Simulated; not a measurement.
# SnSe2 monolayer (2H): optical mode 4 A2'' against strain, fitted and tested on a withheld row

System: SnSe2 monolayer (2H), 1 Sn and 2 Se in the cell. From the study “SnSe2 monolayer (2H): modes against biaxial strain in the plane of the sheet”.

Method: DFT PBE, scalar-relativistic, plane waves, PAW; PAW set soft_1. Settings shared by all rows: cutoff 420 eV, Gaussian occupations, smearing width 0.1 eV. These are harmonic frequencies at zero temperature: anharmonic shifts, linewidths and thermal expansion are left out. Spin-orbit coupling is left out, which can matter for the heavy elements here. The starting cell was built on a prototype and not taken from a measurement. Only the zone centre was solved, so an instability at another wavevector cannot show here.

Optical modes are counted from below at rest and tracked from member to member by their patterns, and modes that stay within 0.3 cm⁻¹ of each other stand once; labels, where given, are those at rest; imaginary frequencies occur in the series; the cell is clamped and the atoms are relaxed; all runs use 12×12×1 k points and Gaussian smearing of 0.1 eV.

The table, with one value held back:

```tsv
strain (%)	optical mode 4 A2'' (cm⁻¹)
-3	234.80
-2	234.37
-1	232.51
0	229.71
1	225.99
2	221.66
3	216.98
4	212.47
5	?
```

**Question.** Fit the rows given and predict the optical mode 4 A2'' at strain = 5 %.

**Law.** A mode that keeps its pattern shifts smoothly with strain, linearly at first; a cubic holds the slope and its change. In symbols, ω = c0 + c1 x + c2 x² + c3 x³, x in %, with optical mode 4 A2'' in cm⁻¹.

**Fit.** Least squares on 8 rows gives c0 = 229.676, c1 = -3.3589, c2 = -0.41706 and c3 = 0.044823.

```tsv
strain (%)	computed	fit	computed − fit
-3	234.80	234.789	0.011
-2	234.37	234.367	0.003
-1	232.51	232.573	-0.063
0	229.71	229.676	0.034
1	225.99	225.945	0.045
2	221.66	221.649	0.011
3	216.98	217.056	-0.076
4	212.47	212.436	0.034
```

At zero strain the mode shifts by -3.36 cm⁻¹, or -1.46 %, for each percent of strain.

**Prediction.** At strain = 5 % the law predicts 208.058 cm⁻¹. The computed value is 207.57 cm⁻¹, 0.488 below the prediction (0.2 % of it). The row lies beyond the fitted rows, so this is an extrapolation. The miss is 12 times the rms residual of the fit, 0.042.

So the prediction fails: the law follows the fitted rows but not this one.

Measured cost of this study's runs, whether or not they are used above (PBE, SnSe2, 3 atoms, cutoff 420 eV), all on 4 threads of Arm Neoverse V1, shared host:

| run | k-mesh | runs | wall time |
| --- | --- | --- | --- |
| cell relaxation | 6×6×1 | 1 | 14 s |
| cell relaxation | 12×12×1 | 2 | 24 to 27 s each |
| DFPT phonons | 12×12×1 | 9 | 99 s to 1.9 min each |
| relaxation of atoms | 12×12×1 | 8 | 20 to 25 s each |

[Logs are printed without paths, hosts, clocks, repeated set-up lines and the standing remarks that a program may print on its own settings, such as how far it seeks lower states.]

[Hosts, paths, dates, database ids (printed as entryN), source tags and the programs' standing remarks are cut or masked in the printed files.]
